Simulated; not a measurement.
# NaCl (model cell, started as zinc blende): phonon inputs changed, part 2 of 2

Which inputs matter for the phonons of NaCl (model cell, started as zinc blende), and which break the run?

DFT PBE, scalar-relativistic, plane waves, PAW; PAW set soft_1.

So far, highest frequency on the path or at a solved wavevector (cm⁻¹): step 3 (response at finite wavevector) 250.

The structure was built from a prototype and need not be the compound's stable phase.

### 4. Test: the unrelaxed cell

The change under test: the unrelaxed cell. Away from rest the second derivatives are not those of a minimum. Against the base run the input also has a 2×2×2 q mesh, its own field response in place of the typed tensors and a cap on SCF iterations.

Input file input.yaml:

```yaml
crystal:
  lattice:
    - [0.0, 3.07173, 3.07173]
    - [3.07173, 0.0, 3.07173]
    - [3.07173, 3.07173, 0.0]
  atoms:
    - { symbol: Na, position: [0.0, 0.0, 0.0] }
    - { symbol: Cl, position: [0.25, 0.25, 0.25] }
kpoints:
  mp_grid: { grid: [8, 8, 8] }
hamiltonian:
  xc: pbe
  pseudopotentials: { kind: paw, paw: { folder: soft_1 } }
scf:
  occupations: { method: fixed }
  max_iter: 60
output:
  eigenvalues: true
phonons:
  method: dfpt
  dielectric: true
  rigid_motions: translations
  qmesh: [2, 2, 2]
  temperatures: { t_max: 1000, t_step: 50 }
  qpath:
    path:
      - [[0.0, 0.0, 0.0], [-0.5, -0.5, 0.0], [-0.375, -0.375, 0.25]]
      - [[-0.375, 0.0, 0.375], [0.0, 0.0, 0.0], [0.0, 0.0, 0.5], [-0.5, -0.25, 0.25], [-0.5, -0.5, 0.0]]
    npoints: 10
```

On the command line:

```sh
dft run input.yaml --threads 4 --pin off --max-ram 10240MiB --backend cpu --events-out ev --progress --plain --runs-dir out
```

Numbers of over 12 decimals in the logs are rounded to 6 here.

Output:

```text
[...]
Crystal: 2 atoms, lattice volume = 57.967 Å³
Basis set: ecut = 420 eV, 1139 PW (Γ), exchange–correlation on 60×60×60 points (8 copies of the dense FFT grid, shifted against one another)
Bands: 12, of which v1, the nominal top of the filled ones, is band 8 counted from 1 (7 counted from 0)
Symmetry: 24 space group operations
k-points: 95 of 512 (irreducible under 4 space group operations, time reversal used)
[...]
SCF iter   1: F=—  HF=-2570.392377 eV  |F-HF|=—  |Δ(HF+E_count)|=         —  Δρ=6.52e-2  dr2=1.96e0  ethr=3.10e-3  ⟨swp⟩=4.8  Hψ=6612  notcnv=0  defer=172
[...]
SCF iter   8: F=-2569.412218 eV  HF=-2569.412218 eV  |F-HF|=2.27e-12  |Δ(HF+E_count)|=  8.88e-10  Δρ=1.80e-7  dr2=9.70e-12  ethr=1.00e-12  ⟨swp⟩=10.9  Hψ=8726  notcnv=0
SCF 1 converged in 8 iterations: F = -2569.412218 eV  dr2 = 9.70e-12
[...]
SCF converged after 8 iterations
Free energy (F): -2569.412218 eV
[...]
Internal energy: -2569.412218 eV  (E = F + TS)
E sigma→0 (E₀):  -2569.412218 eV
Fermi energy:    -0.967915 eV
[...]
--- Band table (eV; the first three rows and the last of 95) ---
  k-point 0: bands = [... 4 lower, -13.1030, -0.9679, -0.9679, -0.9679, 4.0114, 10.2293, 10.2293, 10.2293]
  k-point 1: bands = [... 4 lower, -13.0813, -1.1665, -0.9822, -0.9822, 4.3756, 9.8563, 10.3284, 10.3284]
  k-point 2: bands = [... 4 lower, -13.0284, -1.5761, -1.0160, -1.0160, 5.2350, 9.1163, 10.1879, 10.1879]
  k-point 94: bands = [... 4 lower, -12.9037, -1.6608, -1.6077, -1.3215, 6.8954, 8.6409, 9.1717, 9.7145]
[...]
ASR residual: 4.245e-4 → 0.000e0 eV/Å²; symmetrization residual: 2.007e-6 eV/Å²
  ASR residual per site (eV/Å²): 4.24e-4 1.57e-4
  Γ frequencies (cm⁻¹): 0.00 0.00 0.00 204.53 204.53 204.53
  ε∞ (high-frequency dielectric tensor):
        2.111123    -0.000000     0.000000
       -0.000000     2.111123     0.000000
        0.000000     0.000000     2.111123
  ε⁰ (static dielectric tensor: ions relaxed, cell fixed):
        3.561009    -0.000000    -0.000000
       -0.000000     3.561009     0.000000
       -0.000000     0.000000     3.561009
  ε⁰ − ε∞ (ionic part):
        1.449886    -0.000000    -0.000000
       -0.000000     1.449886     0.000000
       -0.000000     0.000000     1.449886
[...]
Born effective charges Z* (e; rows j = field, columns β = displacement):
    site 0:
         0.99821   -0.00000   -0.00000
         0.00000    0.99821   -0.00000
        -0.00000   -0.00000    0.99821
    site 1:
        -0.99821    0.00000    0.00000
        -0.00000   -0.99821    0.00000
         0.00000    0.00000   -0.99821
  Z* charge neutrality: 3.507e-5 e pre-enforcement
[...]
optical modes at Γ without the LO–TO term, one row a degenerate level:
      ω (cm⁻¹)  modes    IR ((D/Å)²/amu)
        204.53      3             4.9452
  optical modes at Γ + LO–TO along q̂ = [1.0000, 0.0000, 0.0000]:
      ω (cm⁻¹)  modes    IR ((D/Å)²/amu)
        204.53      2             3.2968
        265.63      1             1.6484
  optical modes at Γ + LO–TO along q̂ = [0.0000, 1.0000, 0.0000]:
      ω (cm⁻¹)  modes    IR ((D/Å)²/amu)
        204.53      2             3.2968
        265.63      1             1.6484
  optical modes at Γ + LO–TO along q̂ = [0.0000, 0.0000, 1.0000]:
      ω (cm⁻¹)  modes    IR ((D/Å)²/amu)
        204.53      2             3.2968
        265.63      1             1.6484
--- Phonons (arbitrary-q DFPT): 3 irreducible q on the 2×2×2 mesh ---
[...]
interpolated dispersion: 63 rows × 6 modes
[...]
```

The job ended after 12 s (4 threads of Intel Xeon Platinum 8488C (Sapphire Rapids), shared host; peak memory 0.68 GiB; 44 s of CPU time).

The run finished. A setting was moved off its sound value on purpose, so it serves as a test and not as the result.

The fault put into the input: phonons at the unrelaxed input cell.

### 5. Test: symmetry off

The change under test: symmetry off. The result should not change, only the cost. Against the base run the input also has no typed dielectric and Born tensors and no q mesh.

input.yaml, the sections that differ from step 4:

```yaml
crystal:
  lattice:
    - [0.0, 3.1271925821, 3.1271925821]
    - [3.1271925821, 0.0, 3.1271925821]
    - [3.1271925821, 3.1271925821, 0.0]
  atoms:
    - { symbol: Na, position: [0.0, 0.0, 0.0] }
    - { symbol: Cl, position: [0.25, 0.25, 0.25] }
  symmetry: { detect: false }
scf:
  occupations: { method: fixed }
phonons:
  method: dfpt
# kpoints, hamiltonian, output: as in step 4
```

Output:

```text
[...]
Crystal: 2 atoms, lattice volume = 61.164 Å³
Basis set: ecut = 420 eV, 1243 PW (Γ), exchange–correlation on 60×60×60 points (8 copies of the dense FFT grid, shifted against one another)
Bands: 12, of which v1, the nominal top of the filled ones, is band 8 counted from 1 (7 counted from 0)
Symmetry: 1 space group operations
k-points: 260 of 512 (time reversal used)
[...]
SCF iter   1: F=—  HF=-2570.402743 eV  |F-HF|=—  |Δ(HF+E_count)|=         —  Δρ=6.34e-2  dr2=1.98e0  ethr=3.10e-3  ⟨swp⟩=4.9  Hψ=18099  notcnv=0  defer=495
[...]
SCF iter   8: F=-2569.421845 eV  HF=-2569.421845 eV  |F-HF|=3.59e-11  |Δ(HF+E_count)|=  1.76e-10  Δρ=3.85e-7  dr2=4.15e-11  ethr=1.00e-12  ⟨swp⟩=9.1  Hψ=25514  notcnv=0
SCF 1 converged in 8 iterations: F = -2569.421845 eV  dr2 = 4.15e-11
[...]
SCF converged after 8 iterations
Free energy (F): -2569.421845 eV
[...]
Internal energy: -2569.421845 eV  (E = F + TS)
E sigma→0 (E₀):  -2569.421845 eV
Fermi energy:    -1.241864 eV
[...]
--- Band table (eV; the first three rows and the last of 260) ---
  k-point 0: bands = [... 4 lower, -13.3188, -1.2419, -1.2419, -1.2419, 3.6083, 9.7896, 9.7896, 9.7896]
  k-point 1: bands = [... 4 lower, -13.3005, -1.4235, -1.2552, -1.2552, 3.9544, 9.4076, 9.8850, 9.8850]
  k-point 2: bands = [... 4 lower, -13.2560, -1.7998, -1.2870, -1.2870, 4.7822, 8.6506, 9.7640, 9.7640]
  k-point 259: bands = [... 4 lower, -13.1922, -2.2377, -1.3307, -1.3307, 6.2051, 7.4985, 9.2723, 9.2723]
[...]
k mesh reduced under 1 symmetry operation, with k and −k counted as one. Each operation leaves every solved perturbation unchanged. A smaller set is not used because the run's symmetry group and k mesh have no further operation
  ASR residual: 8.658e-4 → 0.000e0 eV/Å²; symmetrization residual: 1.439e-6 eV/Å²
  ASR residual per site (eV/Å²): 8.66e-4 2.47e-4
  Γ frequencies (cm⁻¹): 0.00 0.00 0.00 184.65 184.65 184.65
  non-analytic LO–TO correction: not included (Born effective charges unavailable; polar crystals: no LO–TO splitting at Γ)
```

Elapsed: 18 s, on 4 threads; peak memory 0.82 GiB.

Numbers from this step:

```yaml
sum_rule_residual_before_enforcement: 8.66e-4 eV/Å²
```

Without the LO-TO term. Patterns of degenerate modes are one choice out of their space. The modes at Γ (shares of kinetic energy by element, %):

```
mode  frequency (cm⁻¹)  symmetry  Na %  Cl %
   1               0.0  acoustic    39    61
   2               0.0  acoustic    39    61
   3               0.0  acoustic    39    61
   4             184.7        T2    61    39
   5             184.7        T2    61    39
   6             184.7        T2    61    39
```

With symmetry off the modes at Γ move by less than 0.1 cm⁻¹.

### 6. Test: cold smearing 0.2 eV

The change under test: cold smearing 0.2 eV. Smearing changes how the states near the Fermi level or the gap screen a displacement. Against the base run the input also has a 2×2×2 q mesh and no typed dielectric and Born tensors.

input.yaml, as its differences from that of step 5:

```diff
@@ -8,3 +8,2 @@
     - { symbol: Cl, position: [0.25, 0.25, 0.25] }
-  symmetry: { detect: false }
 kpoints:
@@ -15,3 +14,3 @@
 scf:
-  occupations: { method: fixed }
+  occupations: { method: cold, width: 0.2 }
 output:
@@ -20 +19,8 @@
   method: dfpt
+  qmesh: [2, 2, 2]
+  temperatures: { t_max: 1000, t_step: 50 }
+  qpath:
+    path:
+      - [[0.0, 0.0, 0.0], [-0.5, -0.5, 0.0], [-0.375, -0.375, 0.25]]
+      - [[-0.375, 0.0, 0.375], [0.0, 0.0, 0.0], [0.0, 0.0, 0.5], [-0.5, -0.25, 0.25], [-0.5, -0.5, 0.0]]
+    npoints: 10
```

Output:

```text
[...]
Crystal: 2 atoms, lattice volume = 61.164 Å³
Basis set: ecut = 420 eV, 1243 PW (Γ), exchange–correlation on 60×60×60 points (8 copies of the dense FFT grid, shifted against one another)
Bands: 12, of which v1, the nominal top of the filled ones, is band 8 counted from 1 (7 counted from 0)
Symmetry: 24 space group operations
k-points: 29 of 512 (time reversal used)
[...]
SCF iter   1: F=—  HF=-2570.402604 eV  |F-HF|=—  |Δ(HF+E_count)|=         —  Δρ=6.34e-2  dr2=1.98e0  ethr=3.10e-3  ⟨swp⟩=6.0  Hψ=2457  notcnv=0
[...]
SCF iter   9: F=-2569.421845 eV  HF=-2569.421845 eV  |F-HF|=4.55e-13  |Δ(HF+E_count)|=  1.36e-11  S|Δr|=    0.00e0  Δρ=6.61e-8  dr2=1.19e-12  ethr=1.00e-12  ⟨swp⟩=7.7  Hψ=2127  notcnv=0
SCF 1 converged in 9 iterations: F = -2569.421845 eV  dr2 = 1.19e-12
[...]
iter 1 solved again at ethr=7.79e-7 eV; its pass at ethr=3.10e-3 eV (dr2=1.25e-4 eV) is discarded
SCF iter   1: F=—  HF=-2569.421844 eV  |F-HF|=—  |Δ(HF+E_count)|=         —  Δρ=1.63e-6  dr2=6.66e-10  ethr=7.79e-7  ⟨swp⟩=3.4  Hψ=3341  notcnv=0
eigensolver tolerance schedule: the retry pair's looser diagonalisation over-reported the residual by 186940.66 of it (diagonalisation noise at an unbounded share of the residual, at the tolerance the schedule requests for it); recorded, not acted on — ethr = c·dr2/N_el stays at c = 1.0e-1
[...]
SCF iter   2: F=—  HF=-2569.421845 eV  |F-HF|=—  |Δ(HF+E_count)|=   7.42e-7  S|Δr|=    0.00e0  Δρ=1.31e-6  dr2=4.71e-10  ethr=4.16e-12  ⟨swp⟩=3.7  Hψ=887  notcnv=0
[...]
SCF iter   6: F=-2569.421845 eV  HF=-2569.421845 eV  |F-HF|=7.28e-12  |Δ(HF+E_count)|=  3.18e-12  S|Δr|=    0.00e0  Δρ=1.85e-7  dr2=8.64e-12  ethr=1.00e-12  ⟨swp⟩=2.0  Hψ=607  notcnv=0
SCF 2 converged in 6 iterations: F = -2569.421845 eV  dr2 = 8.64e-12
k-points: 95 of 512 (irreducible under 4 space group operations, time reversal used)
[...]
SCF iter   5: F=-2569.421845 eV  HF=-2569.421845 eV  |F-HF|=7.00e-11  |Δ(HF+E_count)|=  3.23e-11  Δρ=5.16e-7  dr2=8.77e-11  ethr=1.00e-12  ⟨swp⟩=6.5  Hψ=4784  notcnv=0
SCF 3 converged in 5 iterations: F = -2569.421845 eV  dr2 = 8.77e-11
[...]
SCF converged after 9 iterations
Stability not checked: this state was not tested for a lower state beside it, because cold or Methfessel-Paxton smearing, or corrected tetrahedra, fill the levels in a way that the test cannot read (fill_not_monotonic; see scf.lower_state_search)
Free energy (F): -2569.421845 eV
[...]
Internal energy: -2569.421845 eV  (E = F + TS)
E sigma→0 (E₀):  -2569.421845 eV
Fermi energy:    1.332924 eV
Step filling:    the computed levels leave a gap of 4.8501 eV = 24.3 smearing widths at the electron count; against every level under it full and every level over it empty, smearing changes F+E_penalty+E_count by -1.08e-67 meV and its σ→0 estimate by -5.98e-65 meV
[...]
--- Band table (eV; the first three rows and the last of 29) ---
  k-point 0: bands = [... 4 lower, -13.3188, -1.2419, -1.2419, -1.2419, 3.6083, 9.7896, 9.7896, 9.7896]
  k-point 1: bands = [... 4 lower, -13.3005, -1.4235, -1.2552, -1.2552, 3.9544, 9.4076, 9.8850, 9.8850]
  k-point 2: bands = [... 4 lower, -13.2560, -1.7998, -1.2870, -1.2870, 4.7822, 8.6506, 9.7640, 9.7640]
  k-point 28: bands = [... 4 lower, -13.1514, -1.8845, -1.8254, -1.5678, 6.5494, 8.2309, 8.5535, 9.1930]
[...]
ASR residual: 3.059e-4 → 0.000e0 eV/Å²; symmetrization residual: 2.157e-7 eV/Å²
  ASR residual per site (eV/Å²): 3.06e-4 6.76e-6
  Γ frequencies (cm⁻¹): 0.00 0.00 0.00 184.65 184.65 184.65
  Unit cell's response to a homogeneous field, on a k mesh of 8×8×8: 1 representative field direction (Σ response iterations 7)
  ε∞ (high-frequency dielectric tensor):
        2.074234     0.000000     0.000000
       -0.000000     2.074234     0.000000
        0.000000     0.000000     2.074234
  ε⁰ (static dielectric tensor): not given — the deck does not say what the cell's rigid motions are, and on a molecule in a box or a wire the rigid rotations would enter the sum over the modes at Γ. For a crystal or a slab, whose only rigid motions are the translations, set phonons.rigid_motions: translations.
  Born effective charges Z* (e; rows j = field, columns β = displacement):
    site 0:
         1.01107    0.00000   -0.00000
         0.00000    1.01107   -0.00000
        -0.00000   -0.00000    1.01107
    site 1:
        -1.01107   -0.00000    0.00000
        -0.00000   -1.01107    0.00000
         0.00000    0.00000   -1.01107
  Z* charge neutrality: 3.875e-5 e pre-enforcement
[...]
optical modes at Γ without the LO–TO term, one row a degenerate level:
      ω (cm⁻¹)  modes    IR ((D/Å)²/amu)
        184.65      3             5.0734
  optical modes at Γ + LO–TO along q̂ = [1.0000, 0.0000, 0.0000]:
      ω (cm⁻¹)  modes    IR ((D/Å)²/amu)
        184.65      2             3.3823
        250.05      1             1.6911
  optical modes at Γ + LO–TO along q̂ = [0.0000, 1.0000, 0.0000]:
      ω (cm⁻¹)  modes    IR ((D/Å)²/amu)
        184.65      2             3.3823
        250.05      1             1.6911
  optical modes at Γ + LO–TO along q̂ = [0.0000, 0.0000, 1.0000]:
      ω (cm⁻¹)  modes    IR ((D/Å)²/amu)
        184.65      2             3.3823
        250.05      1             1.6911
--- Phonons (arbitrary-q DFPT): 3 irreducible q on the 2×2×2 mesh ---
[...]
interpolated dispersion: 63 rows × 6 modes
[...]
```

Elapsed: 14 s, on 4 threads; peak memory 0.7 GiB; 50 s of CPU time.

Numbers from this step:

| Quantity | Value |
| --- | --- |
| sum-rule residual before enforcement | 3.06e-4 eV/Å² |
| miss of the charge sum rule | 3.87e-5 e |
| logarithmic mean frequency | 118.6 cm⁻¹ |
| lowest mode on the q mesh (acoustic modes at Γ apart) | 39.31 cm⁻¹ |
| heat capacity at 300 K | 23.91 J/(mol atoms K) |
| vibrational entropy at 300 K | 39.55 J/(mol atoms K) |
| edges of the widest gap between branches, on path and mesh | 156.8, 170.3 cm⁻¹ |

Frequencies (cm⁻¹) solved at each irreducible wavevector; negative means imaginary. Frequencies by wavevector, by row:

```
q in reciprocal lattice units  star  mode 1  mode 2  mode 3  mode 4  mode 5  mode 6
                        0 0 0     1       0       0       0   184.7   184.7   184.7
                     0 0 -0.5     4    39.3    39.3   156.8   184.6   184.6   193.3
                  0 -0.5 -0.5     3    68.8    68.8   154.4   184.7   184.7   192.9
```

Without the LO-TO term. Patterns of degenerate modes are one choice out of their space. The modes at Γ (shares of kinetic energy by element, %):

```
mode  frequency (cm⁻¹)  symmetry  Na %  Cl %
   1               0.0  acoustic    39    61
   2               0.0  acoustic    39    61
   3               0.0  acoustic    39    61
   4             184.7        T2    61    39
   5             184.7        T2    61    39
   6             184.7        T2    61    39
```

With cold smearing 0.2 eV the modes at Γ move by less than 0.1 cm⁻¹. The gap is many times the width, so the smearing changes the occupations by next to nothing.

### 7. What came out

* highest optical mode at the zone centre (no LO-TO term), base: 185 cm⁻¹
* lowest optical zone-centre mode, base: 185 cm⁻¹
* highest optical mode at the zone centre (no LO-TO term), symmetry off: 185 cm⁻¹
* lowest optical zone-centre mode, symmetry off: 185 cm⁻¹
* highest optical mode at the zone centre (no LO-TO term), cold smearing 0.2 eV: 185 cm⁻¹
* lowest optical zone-centre mode, cold smearing 0.2 eV: 185 cm⁻¹

In words: Of the tests that ran, the largest move (19.9 cm⁻¹) comes with the unrelaxed cell. With the unrelaxed cell the modes at Γ move by up to 19.9 cm⁻¹, and the result is not to be trusted. With symmetry off the modes at Γ move by less than 0.1 cm⁻¹. With cold smearing 0.2 eV the modes at Γ move by less than 0.1 cm⁻¹. The gap is many times the width, so the smearing changes the occupations by next to nothing. The program warns that the interpolation holds no quadrupole term, so branches close to Γ can be off in this crystal. The starting cell was built on a prototype and not taken from a measurement, so the phase need not exist. These are harmonic frequencies at zero temperature: anharmonic shifts, linewidths and thermal expansion are left out.

[Logs are printed without paths, hosts, clocks, repeated set-up lines and the standing remarks that a program may print on its own settings, such as how far it seeks lower states.]

[Hosts, paths, dates, database ids (printed as entryN), source tags and the programs' standing remarks are cut or masked in the printed files.]
